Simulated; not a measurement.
# Twisted silicene bilayer, 87.80° (52 atoms): cost and accuracy of settings, part 2 of 3

Aim: see how far forces and energy of twisted silicene bilayer, 87.80° (52 atoms) move when the settings change, and what each change costs. A setting counts as converged where the r.m.s. difference of forces stays under 1 % of the r.m.s. force.

Kohn-Sham DFT, PBE+D3(BJ), PAW (set soft_2), plane waves.

The cell: 52 Si. One k-point is far too coarse for the carbon or group-IV sheet, and it can put spurious forces of up to about 1 eV/Å on the sheet's atoms. Only the Γ point is sampled in the main run, in a cell whose shortest periodic width is 12 Å.

So far. Step 4 (Functional r2SCAN+D3(BJ) (500 eV)): Forces differ from the reference by 102 meV/Å r.m.s., 35 % of their size. It took 2.1 min and 16 cycles; the reference's time can't be set against it, since the two runs asked for unlike analyses. Step 5 (Functional BLYP+D3(BJ)): Forces differ from the reference by 31 meV/Å r.m.s., 10 % of their size.

## (6) Isolated slab (cell lengthened by the program)

Periodic images along the normal couple through the vacuum; this run cuts them off.

This step: Kohn-Sham DFT, PBE+D3(BJ), PAW (set soft_2), plane waves.

input.yaml

```yaml
crystal:
  lattice:
    - [13.9174, 0.0, 0.0]
    - [-6.9587, 12.05282, 0.0]
    - [0.0, 0.0, 18.14]
  atoms:
    [... the 52 atom lines of step 2 ...]
  periodic: [true, true, false]
kpoints:
  mp_grid: { grid: [1, 1, 1] }
hamiltonian:
  xc: pbe
  dispersion: d3bj
scf:
  occupations: { method: gaussian, width: 0.025 }
output:
  forces: true
  populations: true
  dos:
    method: { smearing: { sigma: 0.15 } }
    de: 0.1
    projected:
      site_lists:
        Si: [Si]
        layer_1: [0, 1, 2, 3, 4, 5, 6, 7, 8, 9, 10, 11, 12, 13, 14, 15, 16, 17, 18, 19, 20, 21, 22, 23, 24, 25]
        layer_2: [26, 27, 28, 29, 30, 31, 32, 33, 34, 35, 36, 37, 38, 39, 40, 41, 42, 43, 44, 45, 46, 47, 48, 49, 50, 51]
  eigenvalues: true
  write_density: true
  write_potential: true
  volumetric_format: npy
```

On the command line:

```console
$ dft run input.yaml --threads 4 --pin off --max-ram 8192MiB --backend cpu --events-out ev --progress --plain --runs-dir out
```

Numbers of over 12 decimals in the logs are rounded to 6 here.

What it wrote:

```text
Warning: crystal.periodic: the lattice vector that does not repeat stood 0.000° off the slab's normal, 18.140 Å along it as the deck builds it. The run solves the slab on a vector along the normal, 32.151 Å long, with every atom where it was (on the deck's vector they left 13.96 Å outside them, and the widest stretch free of ions among them is 3.23 Å). [...]
crystal.periodic: the lattice vector that does not repeat stood 0.000° off the slab's normal, 18.140 Å along it as the deck builds it. The run solves the slab on a vector along the normal, 32.151 Å long, with every atom where it was (on the deck's vector they left 13.96 Å outside them, [...]
[...]
Crystal: 52 atoms, lattice volume = 5393.062 Å³
Basis set: ecut = 420 eV, 105557 PW (Γ), exchange–correlation on 192×192×432 points (8 copies of the dense FFT grid, shifted against one another)
Bands: 156, of which v1, the nominal top of the filled ones, is band 104 counted from 1 (103 counted from 0)
Symmetry: 1 space group operations
[...]
k-points: 1
[...]
SCF iter   1: F=—  HF=-33043.513063 eV  |F-HF|=—  |Δ(HF+E_count)|=         —  Δρ=1.54e-3  dr2=5.37e-1  ethr=1.77e-3  ⟨swp⟩=10.0  Hψ=1043  notcnv=0  defer=31
[...]
SCF iter  15: F=—  HF=-33043.462271 eV  |F-HF|=—  |Δ(HF+E_count)|=   1.82e-7  Δρ=7.73e-7  dr2=1.54e-7  ethr=2.83e-10  ⟨swp⟩=2.0  Hψ=187  notcnv=0  defer=46
SCF iter  16: F=-33043.462271 eV  HF=-33043.462271 eV  |F-HF|=8.22e-9  |Δ(HF+E_count)|=   6.07e-8  Δρ=4.47e-7  dr2=5.35e-8  ethr=4.81e-11  ⟨swp⟩=28.0  Hψ=2070  notcnv=0
SCF 1 converged in 16 iterations: F = -33043.462271 eV  dr2 = 5.35e-8
[...]
SCF converged after 16 iterations
Free energy (F): -33043.462271 eV
[...]
Internal energy: -33043.438558 eV  (E = F + TS)
E sigma→0 (E₀):  -33043.450415 eV
Entropy (-TS):   -0.023713 eV (-0.456 meV/atom)
Fermi energy:    -4.628165 eV
[...]
Σ components = -33043.462271   (vs F -33043.462271, Δ=0.00e0)
--- Forces (eV/Å), atoms counted from 1 ---
  atom   1  Si     0.08267091     0.01039935     0.36207641
  atom   2  Si     0.09594647     0.23420551    -0.05267742
  atom   3  Si    -0.36168510    -0.42549535     0.38826244
  atom   4  Si     0.13015867     0.14367488     0.06205948
[...]
atom  52  Si    -0.28254596     0.02521530    -0.40386441
  max |Σ_I F_I| component: 4.11e-5 eV/Å
--- Band table (eV) ---
[...]
° read free of the cell's end (the report's vacuum.weakly_bound_levels)
--- Löwdin populations: 52 sites ---
  site symbol       q [e]
     0     Si      3.9602
     1     Si      3.9447
     2     Si      3.9426
[...]
51     Si      3.9549
  spilling = 0.012569 (of n_electrons = 208.000000)
```

It took 42 s on 4 threads of Arm Neoverse V2, shared host; peak memory 3.4 GiB; 2.7 min of CPU time.

The program notes that it set the height of the cell itself.

Forces differ from the reference by 0.15 meV/Å r.m.s., 0.050 % of their size; the energy by +0.79 meV/atom. It took 1.9 times the reference's time (shared host, so rough).

The run gave:

```
free energy                             : -33043.4623 eV
free energy per atom                    : -635.4512 eV/atom
SCF cycles                              : 16
r.m.s. force component                  : 0.2941 eV/Å
longest force                           : 0.7949 eV/Å
Fermi energy                            : -4.628 eV
levels partly filled by over 2 per cent : 2
potential 4.5 Å over the upper face     : 4.628 eV
potential 4.5 Å under the lower face    : 4.628 eV
spilling of the projection              : 0.01257
```

Length of the force by element:

| element | coordination | atoms | mean length of the force (eV/Å) | spread | least | most |
| --- | --- | --- | --- | --- | --- | --- |
| Si | all | 52 | 0.475 | 0.183 | 0.123 | 0.795 |

The mean of these charges, 0.050 e, is only the charge that the projection spills.

Löwdin charges by element (they lack the spilled electrons, 0.050 e an atom on average):

| element | coordination | atoms | mean charge (e) | spread | least | most |
| --- | --- | --- | --- | --- | --- | --- |
| Si | all | 52 | 0.0503 | 0.0099 | 0.0328 | 0.0695 |

By region:

| region | atoms | mean length of the force (eV/Å) |
| --- | --- | --- |
| layer 1 | 26 | 0.475 |
| layer 2 | 26 | 0.476 |

States in the cell by windows of 1 eV, zero at the Fermi level; the larger projections on atomic orbitals stand beside the total:

| from (eV) | to (eV) | total | Si p | layer 2 | layer 1 | Si s |
| --- | --- | --- | --- | --- | --- | --- |
| -13 | -12 | 0.0 | 0.0 | 0.0 | 0.0 | 0.0 |
| -12 | -11 | 3.3 | 0.1 | 1.6 | 1.6 | 3.1 |
| -11 | -10 | 23.8 | 5.4 | 11.8 | 11.8 | 18.3 |
| -10 | -9 | 7.4 | 2.3 | 3.6 | 3.7 | 5.0 |
| -9 | -8 | 17.5 | 5.4 | 8.7 | 8.7 | 11.9 |
| -8 | -7 | 21.9 | 11.3 | 10.8 | 10.8 | 10.4 |
| -7 | -6 | 2.1 | 1.1 | 1.0 | 1.0 | 1.0 |
| -6 | -5 | 6.5 | 3.8 | 3.2 | 3.3 | 2.6 |
| -5 | -4 | 19.2 | 12.0 | 9.5 | 9.5 | 7.0 |
| -4 | -3 | 34.9 | 33.0 | 17.2 | 17.2 | 1.5 |
| -3 | -2 | 27.4 | 26.3 | 13.5 | 13.5 | 0.7 |
| -2 | -1 | 32.0 | 30.6 | 15.8 | 15.8 | 1.0 |
| -1 | 0 | 12.5 | 11.6 | 6.1 | 6.1 | 0.7 |
| 0 | 1 | 12.8 | 11.6 | 6.1 | 6.1 | 0.7 |
| 1 | 2 | 32.0 | 19.9 | 14.6 | 14.6 | 9.2 |

The levels nearest the highest filled one (over half full), pooled over k-points and spins:

| level less the highest filled one (eV) | occupation |
| --- | --- |
| -0.782 | 2 |
| -0.640 | 2 |
| -0.618 | 2 |
| -0.307 | 2 |
| -0.291 | 2 |
| 0 | 1.44 |
| 0.0208 | 0.556 |
| 0.239 | 0 |
| 0.259 | 0 |
| 0.504 | 0 |
| 0.519 | 0 |
| 0.645 | 0 |

Planar average of the electrostatic potential energy along the normal, with the Fermi level as zero, after a running mean with a triangular window 4 Å wide at its base:

| height (Å) | potential energy (eV) |
| --- | --- |
| 0.0 | 4.63 |
| 0.9 | 4.63 |
| 1.8 | 4.63 |
| 2.7 | 4.63 |
| 3.7 | 4.57 |
| 4.6 | 4.07 |
| 5.5 | 1.28 |
| 6.4 | -3.77 |
| 7.3 | -6.37 |
| 8.2 | -3.31 |
| 9.1 | -0.71 |
| 10.1 | -4.09 |
| 11.0 | -6.35 |
| 11.9 | -2.85 |
| 12.8 | 2.04 |
| 13.7 | 4.26 |
| 14.6 | 4.59 |
| 15.5 | 4.62 |
| 16.5 | 4.63 |
| 17.4 | 4.63 |
| 18.3 | 4.63 |
| 19.2 | 4.63 |
| 20.1 | 4.63 |
| 21.0 | 4.63 |
| 21.9 | 4.63 |
| 22.9 | 4.63 |
| 23.8 | 4.63 |
| 24.7 | 4.63 |
| 25.6 | 4.63 |
| 26.5 | 4.63 |
| 27.4 | 4.63 |
| 28.3 | 4.63 |
| 29.3 | 4.63 |
| 30.2 | 4.63 |
| 31.1 | 4.63 |
| 32.0 | 4.63 |

## (7) Functional PBEsol+D3(BJ)

PBEsol restores the gradient expansion of exchange for slowly varying densities and usually gives shorter bonds in solids than PBE. Besides, the parameters of the dispersion term change with the functional.

This step: Kohn-Sham DFT, PBEsol+D3(BJ), PAW (set soft_2), plane waves.

Changes to input.yaml since step 6:

```diff
@@ -7,3 +7,2 @@
     [... the 52 atom lines of step 2 ...]
-  periodic: [true, true, false]
 kpoints:
@@ -11,3 +10,3 @@
 hamiltonian:
-  xc: pbe
+  xc: pbesol
   dispersion: d3bj
@@ -19,3 +18,3 @@
   dos:
-    method: { smearing: { sigma: 0.15 } }
+    method: { smearing: { sigma: 0.08 } }
     de: 0.1
@@ -27,4 +26 @@
   eigenvalues: true
-  write_density: true
-  write_potential: true
-  volumetric_format: npy
```

What it wrote:

```text
[...]
Crystal: 52 atoms, lattice volume = 3042.875 Å³
Basis set: ecut = 420 eV, 59527 PW (Γ), exchange–correlation on 192×192×250 points (8 copies of the dense FFT grid, shifted against one another)
Bands: 156, of which v1, the nominal top of the filled ones, is band 104 counted from 1 (103 counted from 0)
Symmetry: 1 space group operations
[...]
k-points: 1
[...]
SCF iter   1: F=—  HF=-32293.846858 eV  |F-HF|=—  |Δ(HF+E_count)|=         —  Δρ=2.50e-3  dr2=7.11e-1  ethr=1.77e-3  ⟨swp⟩=8.0  Hψ=874  notcnv=0  defer=25
[...]
SCF iter  17: F=—  HF=-32293.759879 eV  |F-HF|=—  |Δ(HF+E_count)|=   6.03e-9  Δρ=1.07e-6  dr2=1.83e-7  ethr=1.74e-10  ⟨swp⟩=2.0  Hψ=161  notcnv=0  defer=46
SCF iter  18: F=-32293.759879 eV  HF=-32293.759879 eV  |F-HF|=5.92e-8  |Δ(HF+E_count)|=   3.11e-9  Δρ=7.14e-7  dr2=8.43e-8  ethr=4.81e-11  ⟨swp⟩=14.0  Hψ=1020  notcnv=0
SCF 1 converged in 18 iterations: F = -32293.759879 eV  dr2 = 8.43e-8
[...]
SCF converged after 18 iterations
Free energy (F): -32293.759879 eV
[...]
Internal energy: -32293.732766 eV  (E = F + TS)
E sigma→0 (E₀):  -32293.746323 eV
Entropy (-TS):   -0.027112 eV (-0.521 meV/atom)
Fermi energy:    -0.885049 eV
[...]
Σ components = -32293.759879   (vs F -32293.759879, Δ=0.00e0)
--- Forces (eV/Å), atoms counted from 1 ---
  atom   1  Si     0.06530366    -0.01024510     0.38356502
  atom   2  Si     0.10180699     0.23947353     0.00825968
  atom   3  Si    -0.35233113    -0.43029448     0.41988979
  atom   4  Si     0.13440638     0.16842015     0.12523941
[...]
atom  52  Si    -0.27493310     0.02397072    -0.42694678
  max |Σ_I F_I| component: 4.64e-5 eV/Å
--- Band table (eV) ---
[...]
--- Löwdin populations: 52 sites ---
  site symbol       q [e]
     0     Si      3.9652
     1     Si      3.9423
     2     Si      3.9417
[...]
51     Si      3.9546
  spilling = 0.012418 (of n_electrons = 208.000000)
```

Wall time 23 s (4 threads); peak memory 2 GiB; 87 s of CPU time.

Forces differ from the reference by 30 meV/Å r.m.s., 10 % of their size.

## (8) Spin polarised

Spin is switched on, but no starting moments are typed.

This step: Kohn-Sham DFT, PBE+D3(BJ), PAW (set soft_2), plane waves.

Changes to input.yaml since step 7:

```diff
@@ -10,3 +10,3 @@
 hamiltonian:
-  xc: pbesol
+  xc: pbe
   dispersion: d3bj
@@ -14,2 +14,3 @@
   occupations: { method: gaussian, width: 0.025 }
+  lower_state_search: "off"
 output:
@@ -26 +27,3 @@
   eigenvalues: true
+magnetization:
+  spin_polarized: true
```

What it wrote:

```text
[...]
Crystal: 52 atoms, lattice volume = 3042.875 Å³
Basis set: ecut = 420 eV, 59527 PW (Γ), exchange–correlation on 192×192×250 points (8 copies of the dense FFT grid, shifted against one another)
Bands: 156, of which v1, the nominal top of the filled ones, is band 104 counted from 1 (103 counted from 0)
Symmetry: 1 space group operations
[...]
k-points: 1
[...]
SCF iter   1: F=—  HF=-33050.107148 eV  |F-HF|=—  |Δ(HF+E_count)|=         —  Δρ=1.34e-2 (↑1.34e-2 ↓1.34e-2)  dr2=2.30e1  dr2_m=0.00e0  M=0.000 μB ∫|m|=0.000 μB  β_m=0.30  ethr=3.10e-3  ⟨swp⟩=8.0  Hψ=872  notcnv=0  defer=22
[...]
spin=Collinear: Resta preconditioning applied to the charge; magnetization (m = ρ↑ − ρ↓) channel mixes plain (no charge-response kernel on spin).
SCF iter   2: F=—  HF=-33046.625100 eV  |F-HF|=—  |Δ(HF+E_count)|=    3.48e0  Δρ=9.53e-3 (↑9.53e-3 ↓9.53e-3)  dr2=1.15e1  dr2_m=0.00e0  M=0.000 μB ∫|m|=0.000 μB  β_m=0.64  ethr=3.10e-3  ⟨swp⟩=1.0  Hψ=180  notcnv=0  defer=36
[...]
spin=Collinear: LDOS preconditioning applied to the charge; magnetization (m = ρ↑ − ρ↓) channel mixes plain (no charge-response kernel on spin).
SCF iter   3: F=—  HF=-33043.667425 eV  |F-HF|=—  |Δ(HF+E_count)|=    2.96e0  Δρ=1.80e-3 (↑1.80e-3 ↓1.80e-3)  dr2=2.10e0  dr2_m=0.00e0  M=0.000 μB ∫|m|=0.000 μB  β_m=0.72  ethr=3.10e-3  ⟨swp⟩=3.0  Hψ=223  notcnv=0  defer=36
SCF iter   4: F=—  HF=-33023.332149 eV  |F-HF|=—  |Δ(HF+E_count)|=    2.03e1  Δρ=8.26e-3 (↑8.26e-3 ↓7.70e-3)  dr2=1.69e0  dr2_m=1.70e0  M=24.001 μB ∫|m|=24.001 μB  ethr=1.01e-3  ⟨swp⟩=1.0  Hψ=180  notcnv=0  defer=46
[...]
SCF iter  22: F=-33043.551633 eV  HF=-33043.551633 eV  |F-HF|=7.86e-10  |Δ(HF+E_count)|=   1.04e-8  Δρ=1.10e-7 (↑1.06e-7 ↓1.10e-7)  dr2=1.70e-9  dr2_m=2.66e-10  M=1.999 μB ∫|m|=2.440 μB  β_m=0.62  ethr=3.22e-12  ⟨swp⟩=1.5  Hψ=780  notcnv=0
SCF iter  23: F=-33043.551633 eV  HF=-33043.551633 eV  |F-HF|=1.11e-9  |Δ(HF+E_count)|=   1.16e-9  Δρ=6.16e-8 (↑6.16e-8 ↓5.70e-8)  dr2=1.38e-9  dr2_m=6.54e-11  M=1.999 μB ∫|m|=2.440 μB  ethr=1.00e-12  ⟨swp⟩=1.0  Hψ=755  notcnv=0
SCF 1 converged in 23 iterations: F = -33043.551633 eV  dr2 = 1.38e-9
[...]
SCF converged after 23 iterations
Magnetization: 1.9993 μB (104.9996 up, 103.0004 down)
Absolute magnetization: 2.4472 μB (∫|ρ↑−ρ↓|, with the PAW one-centre terms)
[...]
Per-site moments (μB) at R_I (Å): [(0.00979286, 0.933828), (0.00488337, 0.932651), (0.00745667, 0.931650), (0.027584, 0.936691), (-0.00347155, 0.930770), [...]
Free energy (F): -33043.551633 eV
[...]
Internal energy: -33043.551586 eV  (E = F + TS)
E sigma→0 (E₀):  -33043.551610 eV
Entropy (-TS):   -0.000047 eV (-0.001 meV/atom)
Fermi energy:    -0.808642 eV
[...]
Σ components = -33043.551633   (vs F -33043.551633, Δ=0.00e0)
--- Forces (eV/Å), atoms counted from 1 ---
  atom   1  Si     0.05509536    -0.05322258     0.41926875
  atom   2  Si     0.10090308     0.25886081    -0.03900638
  atom   3  Si    -0.32902707    -0.45050969     0.43519165
  atom   4  Si     0.14026602     0.22847926     0.07440381
[...]
atom  52  Si    -0.28697862     0.02832773    -0.43680890
  max |Σ_I F_I| component: 4.41e-6 eV/Å
--- Band table (eV) ---
[...]
--- Löwdin populations: 52 sites ---
  site symbol       q [e]    m [muB]
     0     Si      3.9672     0.0417
     1     Si      3.9403     0.0170
     2     Si      3.9387     0.0212
[...]
51     Si      3.9496    -0.0067
  spilling = 0.012651 (of n_electrons = 208.000000)
```

It took 57 s on 4 threads; peak memory 3.3 GiB.

The program notes that spin was on with no starting moments.

Keys that differ from the reference: magnetization.spin_polarized = true and scf.lower_state_search = "off".

Forces differ from the reference by 40 meV/Å r.m.s., 14 % of their size; the energy by -0.93 meV/atom. It took 57 s and 23 cycles; the reference's time can't be set against it, since the two runs asked for unlike analyses.

Numbers from this run:

```yaml
free_energy: -33043.5516 eV
free_energy_per_atom: -635.4529 eV/atom
scf_cycles: 23
r_m_s_force_component: 0.305 eV/Å
longest_force: 0.8663 eV/Å
fermi_energy: -0.8086 eV
total_moment: 1.999 μB
absolute_moment: 2.447 μB
spilling_of_the_projection: 0.01265
```

Length of the force by element:

| element | coordination | atoms | mean length of the force (eV/Å) | spread | least | most |
| --- | --- | --- | --- | --- | --- | --- |
| Si | all | 52 | 0.493 | 0.190 | 0.131 | 0.866 |

The mean of these charges, 0.051 e, is only the charge that the projection spills.

Löwdin charges by element (they lack the spilled electrons, 0.051 e an atom on average):

| element | coordination | atoms | mean charge (e) | spread | least | most |
| --- | --- | --- | --- | --- | --- | --- |
| Si | all | 52 | 0.0506 | 0.0109 | 0.032 | 0.0721 |

By region:

| region | atoms | mean length of the force (eV/Å) |
| --- | --- | --- |
| layer 1 | 26 | 0.49 |
| layer 2 | 26 | 0.496 |

Magnetic moments by element:

| element | coordination | atoms | mean moment (μB) | spread | least | most |
| --- | --- | --- | --- | --- | --- | --- |
| Si | all | 52 | 0.0109 | 0.0157 | -0.005 | 0.0627 |

States in the cell by windows of 1 eV, zero at the Fermi level; the larger projections on atomic orbitals stand beside the total:

| from (eV) | to (eV) | total up | total down | Si p | layer 2 | layer 1 | Si s |
| --- | --- | --- | --- | --- | --- | --- | --- |
| -12 | -11 | 1.4 | 1.3 | 0.1 | 1.3 | 1.3 | 2.6 |
| -11 | -10 | 12.4 | 12.3 | 5.4 | 12.2 | 12.2 | 19.0 |
| -10 | -9 | 2.0 | 1.5 | 1.1 | 1.7 | 1.8 | 2.4 |
| -9 | -8 | 10.2 | 10.9 | 6.6 | 10.5 | 10.4 | 14.4 |
| -8 | -7 | 10.8 | 10.1 | 10.8 | 10.3 | 10.3 | 9.9 |
| -7 | -6 | 1.2 | 1.9 | 1.6 | 1.5 | 1.5 | 1.5 |
| -6 | -5 | 0.7 | 0.3 | 0.6 | 0.5 | 0.5 | 0.4 |
| -5 | -4 | 12.2 | 12.3 | 15.0 | 12.1 | 12.1 | 9.2 |
| -4 | -3 | 17.8 | 16.9 | 32.7 | 17.1 | 17.1 | 1.5 |
| -3 | -2 | 13.3 | 14.6 | 26.8 | 13.8 | 13.7 | 0.7 |
| -2 | -1 | 16.0 | 16.0 | 30.6 | 15.8 | 15.8 | 1.0 |
| -1 | 0 | 6.6 | 5.1 | 10.8 | 5.7 | 5.7 | 0.6 |
| 0 | 1 | 5.6 | 6.9 | 11.4 | 6.0 | 6.0 | 0.6 |
| 1 | 2 | 15.2 | 14.8 | 19.1 | 13.7 | 13.8 | 8.4 |

The curve was stored every 0.100 eV, coarse against its broadening of 0.08 eV, so these counts are rough.

The levels nearest the highest filled one (over half full), pooled over k-points and spins:

| level less the highest filled one (eV) | occupation |
| --- | --- |
| -0.287 | 1 |
| -0.272 | 1 |
| -0.249 | 1 |
| -0.230 | 1 |
| -0.0891 | 1 |
| 0 | 1 |
| 0.119 | 0 |
| 0.147 | 0 |
| 0.261 | 0 |
| 0.276 | 0 |
| 0.308 | 0 |
| 0.330 | 0 |

## (9) K-mesh 2×2×1

A denser mesh tests the sampling of the Brillouin zone.

input.yaml, the sections that differ from step 8:

```yaml
kpoints:
  mp_grid: { grid: [2, 2, 1] }
scf:
  occupations: { method: gaussian, width: 0.025 }
output:
  forces: true
  populations: true
  dos:
    method: { smearing: { sigma: 0.1 } }
    de: 0.1
    projected:
      site_lists:
        Si: [Si]
        layer_1: [0, 1, 2, 3, 4, 5, 6, 7, 8, 9, 10, 11, 12, 13, 14, 15, 16, 17, 18, 19, 20, 21, 22, 23, 24, 25]
        layer_2: [26, 27, 28, 29, 30, 31, 32, 33, 34, 35, 36, 37, 38, 39, 40, 41, 42, 43, 44, 45, 46, 47, 48, 49, 50, 51]
  eigenvalues: true
# crystal, hamiltonian: as in step 8
# magnetization: removed
```

What it wrote:

```text
[...]
Crystal: 52 atoms, lattice volume = 3042.875 Å³
Basis set: ecut = 420 eV, 59527 PW (Γ), exchange–correlation on 192×192×250 points (8 copies of the dense FFT grid, shifted against one another)
Bands: 156, of which v1, the nominal top of the filled ones, is band 104 counted from 1 (103 counted from 0)
Symmetry: 1 space group operations
[...]
k-points: 4
[...]
SCF iter   1: F=—  HF=-33043.441137 eV  |F-HF|=—  |Δ(HF+E_count)|=         —  Δρ=1.74e-3  dr2=1.99e-1  ethr=1.77e-3  ⟨swp⟩=7.2  Hψ=3263  notcnv=0  defer=118
[...]
SCF iter   7: F=—  HF=-33043.451224 eV  |F-HF|=—  |Δ(HF+E_count)|=   2.75e-6  Δρ=2.87e-6  dr2=7.52e-7  ethr=1.77e-9  ⟨swp⟩=2.0  Hψ=787  notcnv=0  defer=188
SCF iter   8: F=-33043.451224 eV  HF=-33043.451224 eV  |F-HF|=3.45e-9  |Δ(HF+E_count)|=   1.61e-7  Δρ=1.01e-6  dr2=9.75e-8  ethr=4.81e-11  ⟨swp⟩=17.8  Hψ=5236  notcnv=0
SCF 1 converged in 8 iterations: F = -33043.451224 eV  dr2 = 9.75e-8
[...]
SCF converged after 8 iterations
Free energy (F): -33043.451224 eV
[...]
Internal energy: -33043.446891 eV  (E = F + TS)
E sigma→0 (E₀):  -33043.449058 eV
Entropy (-TS):   -0.004334 eV (-0.083 meV/atom)
Fermi energy:    -0.849663 eV
[...]
Σ components = -33043.451224   (vs F -33043.451224, Δ=0.00e0)
--- Forces (eV/Å), atoms counted from 1 ---
  atom   1  Si     0.06197904     0.03340890     0.25547585
  atom   2  Si     0.09063197     0.16948095    -0.15792857
  atom   3  Si    -0.21197245    -0.39206227     0.20319739
  atom   4  Si     0.03186194     0.19130711    -0.05399174
[...]
atom  52  Si    -0.21540771    -0.08719821    -0.22219709
  max |Σ_I F_I| component: 3.04e-6 eV/Å
--- Band table (eV) ---
[...]
--- Löwdin populations: 52 sites ---
  site symbol       q [e]
     0     Si      3.9650
     1     Si      3.9412
     2     Si      3.9503
[...]
51     Si      3.9584
  spilling = 0.012281 (of n_electrons = 208.000000)
```

Run time: 68 s. Hardware: 4 threads; peak memory 6.1 GiB; 4.4 min of CPU time.

The program notes that it cut back its work space to fit the memory limit.

Forces differ from the reference by 98 meV/Å r.m.s., 33 % of their size, far over a tolerance of 1 %; the energy by +1.0 meV/atom. It took 68 s and 8 cycles; the reference's time can't be set against it, since the two runs asked for unlike analyses. This is the tighter run, so the reference isn't converged in this setting (nor is this run shown to be).

[end of part 2 of 3]

[Logs are printed without paths, hosts, clocks, repeated set-up lines and the standing remarks that a program may print on its own settings, such as how far it seeks lower states.]

[Hosts, paths, dates, database ids (printed as entryN), source tags and the programs' standing remarks are cut or masked in the printed files.]
